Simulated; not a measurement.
Computed results, one entry a study.

### 1T-CaI2 monolayer in a perpendicular field

The cell holds 3 atoms: 2 I and 1 Ca. Its edges and angles: a = 4.441 Å, b = 4.441 Å, c = 21.579 Å, α = 90.0°, β = 90.0°, γ = 120.0°. Vacuum lies along c.

* method: plane-wave DFT, PBE-D3(BJ), built-in PAW (and 1 further level or step)
* program: unnamed code
* settings of one run: cutoff 420 eV, 12×12×1 k-mesh, smearing width 0.02585 eV, 1 layers, stack 1T-CaI2 monolayer
* cost: 4 runs, 1.8 min in all on 2 threads of Intel Xeon Platinum 8488C (Sapphire Rapids), shared host (the runs of this entry)
* notes: The program’s warnings: xc potential rough in thin density. Semilocal functionals give gaps that are too small, and excitons are not included. Spin-orbit coupling is left out, which matters for the bands of elements this heavy.
* gap without field: 3.79 eV
* ionisation energy, upper face: 6.64 eV
* electron affinity, upper face: 2.85 eV
* equivalent conductor thickness, atoms held: 5.17 Å

The induced dipole equals that of a perfect conductor 5.17 Å thick, while the outer atoms lie 3.58 Å apart; an out-of-plane ε follows only once a thickness t is chosen, by 1 − 1/ε = 5.17 Å / t. The gap stays within 0.01 eV of 3.79 eV over the fields run, up to 0.1 V/Å in size.

## Honeycomb GeS monolayer in a perpendicular field

The cell holds 2 atoms: 1 S and 1 Ge. Its edges and angles: a = 3.469 Å, b = 3.469 Å, c = 19.363 Å, α = 90.0°, β = 90.0°, γ = 120.0°. Vacuum lies along c.

| Item | Value |
| --- | --- |
| method | plane-wave DFT, PBE-D3(BJ), built-in PAW (and 1 further level or step) |
| program | unnamed code |
| settings of one run | cutoff 420 eV, 18×18×1 k-mesh, smearing width 0.02585 eV, 1 layers, stack honeycomb GeS monolayer |
| cost | 4 runs, 43 s in all on 2 threads of Intel Xeon Platinum 8488C (Sapphire Rapids), shared host (the runs of this entry) |
| notes | The program’s warnings: xc potential rough in thin density. Semilocal functionals give gaps that are too small, and excitons are not included. Spin-orbit coupling is left out. |
| gap without field | 2.51 eV |
| ionisation energy, upper face | 5.84 eV |
| electron affinity, upper face | 3.32 eV |
| step between the vacuum levels | -0.716 eV |
| equivalent conductor thickness, atoms held | 3.78 Å |

The induced dipole equals that of a perfect conductor 3.78 Å thick, while the outer atoms lie 1.36 Å apart; an out-of-plane ε follows only once a thickness t is chosen, by 1 − 1/ε = 3.78 Å / t. The two faces differ: the vacuum level above lies 0.72 eV lower than the one below.

[Hosts, paths, dates, database ids (printed as entryN), source tags and the programs' standing remarks are cut or masked in the printed files.]

[Maps of the electrostatic potential energy from the program leave out the sawtooth potential of an applied field or a dipole correction, so their vacuum need not be flat; planar profiles and work functions include it.]
